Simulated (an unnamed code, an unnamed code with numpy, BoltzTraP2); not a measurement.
# Band extrema and thermoelectric coefficients of Ca2TeS (invented, CuAu-ordered zincblende type), part 3 of 3

How do electrons and holes move in Ca2TeS (invented, CuAu-ordered zincblende type)? Find the band edges, their curvature and the transport coefficients against doping.

unnamed code; DFT PBE, scalar-relativistic, plane waves, PAW.

So far, gap on the ground-state mesh (eV): step 2 (a first look on a coarse mesh) 3.03; step 3 (rough relaxation) 2.12; step 4 (relaxation) 2.20; step 5 (tight relaxation) 2.20; step 7 (effective masses) 2.20.

### 9. BoltzTraP2

A public code on the same bands checks the own sums.

This step: DFT PBE, scalar-relativistic, plane waves, PAW; rigid bands, constant relaxation time (BoltzTraP2 26.3.1).

On the command line:

```console
> btp2 -vv -n 2 interpolate -m 5 -e -0.11 -E 0.11 boltztrap.boltztrap
> btp2 -vv -n 2 integrate interpolation.bt2 300:801:250
```

It took 4.2 s on 2 threads of Arm Neoverse V1, shared host; peak memory 0.69 GiB; 4.5 s of CPU time.

Resolved: 1.6 or more steps of the interpolation mesh to the thermal or Fermi wavevector, and some 400 points in the thermal shell; interpolated between the rows of .condtens and .halltens to the stated doping; y agrees with x. Transport, by row:

```
T (K)  doping (cm^-3, + holes)  mu - E_VBM (eV)  S x (uV/K)  S z (uV/K)  sigma/tau x (1/(Ω m s))  sigma/tau z (1/(Ω m s))  kappa_e/tau x (W/(m K s))  kappa_e/tau z (W/(m K s))  R_H xyz, B along z (cm³/C)  resolved by the mesh
  300                 -1.00e21            2.629       -37.9         -46                  2.02e19                  5.02e19                    1.53e14                    3.83e14                    -0.00554                   yes
  300                 -3.00e20            2.475       -42.1       -52.8                  8.69e18                  2.05e19                    6.68e13                    1.62e14                     -0.0209                    no
  300                 -1.00e20            2.344       -70.2       -77.5                  3.65e18                  7.76e18                    2.40e13                    5.47e13                     -0.0622                    no
  300                 -3.00e19            2.261      -131.3      -138.9                  1.20e18                  2.47e18                    7.37e12                    1.54e13                      -0.211                    no
  300                 -1.00e19            2.214        -210        -211                  4.15e17                  8.43e17                    2.38e12                    5.25e12                      -0.636                    no
  300                 -1.00e18            2.146      -397.4      -399.8                  4.28e16                  8.70e16                    2.40e11                    4.95e11                        -6.3                    no
  300                  1.00e18           0.1558       735.4       663.9                  2.11e16                  9.82e14                    1.06e11                     2.91e9                        1.86                   yes
  300                  1.00e19           0.0961       537.2       465.6                  2.11e17                  9.76e15                    1.07e12                    2.92e10                       0.185                   yes
  300                  3.00e19           0.0673       442.9       371.3                  6.32e17                  2.90e16                    3.20e12                    8.76e10                      0.0616                   yes
  300                  1.00e20           0.0347       340.4       268.5                  2.11e18                  9.29e16                    1.07e13                    2.90e11                      0.0183                   yes
  300                  3.00e20            0.002       248.8       176.6                  6.31e18                  2.50e17                    3.21e13                    8.52e11                     0.00587                   yes
  300                  1.00e21          -0.0429       152.8          84                  2.09e19                  5.99e17                    1.09e14                    2.67e12                     0.00154                   yes
  550                 -1.00e21            2.615       -66.8       -70.7                  1.99e19                  5.01e19                    2.68e14                    6.81e14                    -0.00518                   yes
  550                 -3.00e20            2.455       -80.9       -88.8                  8.37e18                  2.00e19                    1.17e14                    2.79e14                     -0.0209                   yes
  550                 -1.00e20            2.328      -122.2      -131.1                  3.41e18                  7.55e18                    4.07e13                    9.41e13                     -0.0634                    no
  550                 -3.00e19            2.232      -201.8      -210.2                  1.11e18                  2.37e18                    1.21e13                    2.74e13                      -0.212                   yes
  550                 -1.00e19            2.167      -288.3      -295.9                  3.82e17                  8.05e17                    3.99e12                    9.03e12                      -0.638                   yes
  550                 -1.00e18            2.052      -482.6      -489.8                  3.87e16                  8.12e16                    3.97e11                    8.96e11                       -6.38                   yes
  550                  1.00e18           0.3283       791.8       734.3                  2.00e16                  5.77e14                    1.40e11                     4.16e9                         1.4                   yes
  550                  1.00e19           0.2191       593.4       536.5                  2.00e17                  5.76e15                    1.40e12                    4.29e10                        0.14                   yes
  550                  3.00e19           0.1667       498.8       442.1                  6.00e17                  1.72e16                    4.19e12                    1.30e11                      0.0465                   yes
  550                  1.00e20           0.1084       395.2       339.2                  2.00e18                  5.62e16                    1.40e13                    4.36e11                      0.0138                   yes
  550                  3.00e20            0.053       300.7         247                  5.97e18                  1.59e17                    4.20e13                    1.32e12                     0.00447                   yes
  550                  1.00e21          -0.0157       197.6       152.9                  1.96e19                  4.46e17                    1.41e14                    4.52e12                      0.0012                   yes
  800                 -1.00e21            2.595         -92       -96.2                  1.92e19                  4.86e19                    3.61e14                    9.07e14                    -0.00485                   yes
  800                 -3.00e20            2.425      -122.2      -130.8                  7.79e18                  1.87e19                    1.55e14                    3.73e14                     -0.0208                   yes
  800                 -1.00e20            2.296      -174.4      -185.1                  3.09e18                  7.02e18                    5.61e13                    1.33e14                     -0.0644                   yes
  800                 -3.00e19            2.186      -259.6      -270.5                  1.00e18                  2.21e18                    1.69e13                    3.98e13                      -0.216                   yes
  800                 -1.00e19            2.101      -348.5      -359.2                  3.42e17                  7.48e17                    5.64e12                    1.32e13                      -0.648                   yes
  800                 -1.00e18            1.938      -544.2      -554.8                  3.46e16                  7.53e16                    5.63e11                    1.32e12                       -6.49                   yes
  800                  1.00e18           0.5123       815.3       802.6                  1.86e16                  4.55e14                    1.50e11                     8.87e9                        1.19                   yes
  800                  1.00e19           0.3534       616.9       605.4                  1.86e17                  4.55e15                    1.50e12                    9.22e10                       0.119                   yes
  800                  3.00e19           0.2774       522.1       511.1                  5.58e17                  1.36e16                    4.52e12                    2.78e11                      0.0397                   yes
  800                  1.00e20           0.1933       418.3       408.5                  1.86e18                  4.49e16                    1.51e13                    9.30e11                      0.0118                   yes
  800                  3.00e20           0.1144       323.3       317.2                  5.54e18                  1.31e17                    4.53e13                    2.82e12                     0.00386                   yes
  800                  1.00e21           0.0202       218.2       226.1                  1.81e19                  4.00e17                    1.52e14                    9.73e12                     0.00107                   yes
```

Where its mesh resolves the carriers it lies within 1 µV/K of the own sums, in the mean over directions.

### 10. Transport again, with the gap or the interpolation changed

Another number of star functions tests whether the interpolation has settled.

This step: DFT PBE, scalar-relativistic, plane waves, PAW (unnamed code with numpy post-processing).

Numbers from this step:

```yaml
hole_density_of_states_mass_at_300_k: 6.46 m_e, all valleys
electron_density_of_states_mass_at_300_k: 0.496 m_e, all valleys; rough where light
```

Mean of the diagonal. The Seebeck coefficient by n-type doping:

```
n-type doping (cm^-3)  300 K (μV/K)  600 K (μV/K)  900 K (μV/K)
               1.0e17          -600          -697          -769
               1.0e18          -402          -499          -570
               3.0e18          -309          -405          -476
               1.0e19          -212          -304          -374
               3.0e19             -          -216          -285
               1.0e20         -70.3          -135          -198
               3.0e20         -40.4         -91.4          -141
               1.0e21         -40.2           -74          -103
```

Mean of the diagonal. Seebeck coefficient against p-type doping:

```
p-type doping (cm^-3)  300 K (μV/K)  600 K (μV/K)  900 K (μV/K)
               1.0e17           911           980          1024
               1.0e18           713           782           826
               3.0e18           618           687           731
               1.0e19           514           583           628
               3.0e19           420           489           533
               1.0e20           317           385           430
               3.0e20           225           291           336
               1.0e21           130           191           236
```

Settings: bands on 12×12×10 points, 248 star functions (1 a point), sums on 42×42×33; no shift of the gap.

For p-type 1e18 cm⁻³ at 900 K the Seebeck coefficient goes from 826 to 826 µV/K.

### 11. What came out

* gap: 2.201 eV, indirect
* valence-band maximum: X
* conduction-band minimum: Γ
* electron masses (mₑ): 0.311, 0.588, 0.588
* hole masses (mₑ): 0.784, 5.61, 9.7
* hole valleys: 2
* Seebeck coefficient at 300 K, n-type 1e19 cm⁻³ (x, y, z): -210, -210, -215 µV/K
* Seebeck coefficient at 300 K, p-type 1e19 cm⁻³ (x, y, z): 538, 538, 466 µV/K

Ca2TeS (invented, CuAu-ordered zincblende type) has an indirect gap of 2.20 eV at this level, from X to Γ, with conductivity masses of 0.45 mₑ (from the curvature) for electrons and 1.9 mₑ for holes. The conduction valley is anisotropic: its heaviest mass is 1.9 times its lightest. At 1e20 cm⁻³ and 300 K the power factor over τ is larger for holes, by a factor of 6.4; equal relaxation times are assumed, which favours heavy bands. BoltzTraP2 and the finer own interpolation differ by 1 µV/K in the median over 7 shared points, 1 at most. Between 1e17 and 1e18 cm⁻³ the Seebeck coefficient of holes falls by 198 µV/K, the (k/e) ln 10 = 198 µV/K a decade of a non-degenerate gas. Semilocal functionals usually give gaps that are too small, and light masses that are too light along with them. Spin–orbit coupling is left out, which can shift and split bands of the heavier elements. The structure was built on a prototype and is not known to exist; its stability against other structures was not tested.

[Launcher and loader lines and one remark on files are left out of these logs.]

[Logs are printed without paths, hosts, clocks, repeated set-up lines and the standing remarks that a program may print on its own settings, such as how far it seeks lower states.]

[Hosts, paths, dates, database ids (printed as entryN), source tags and the programs' standing remarks are cut or masked in the printed files.]
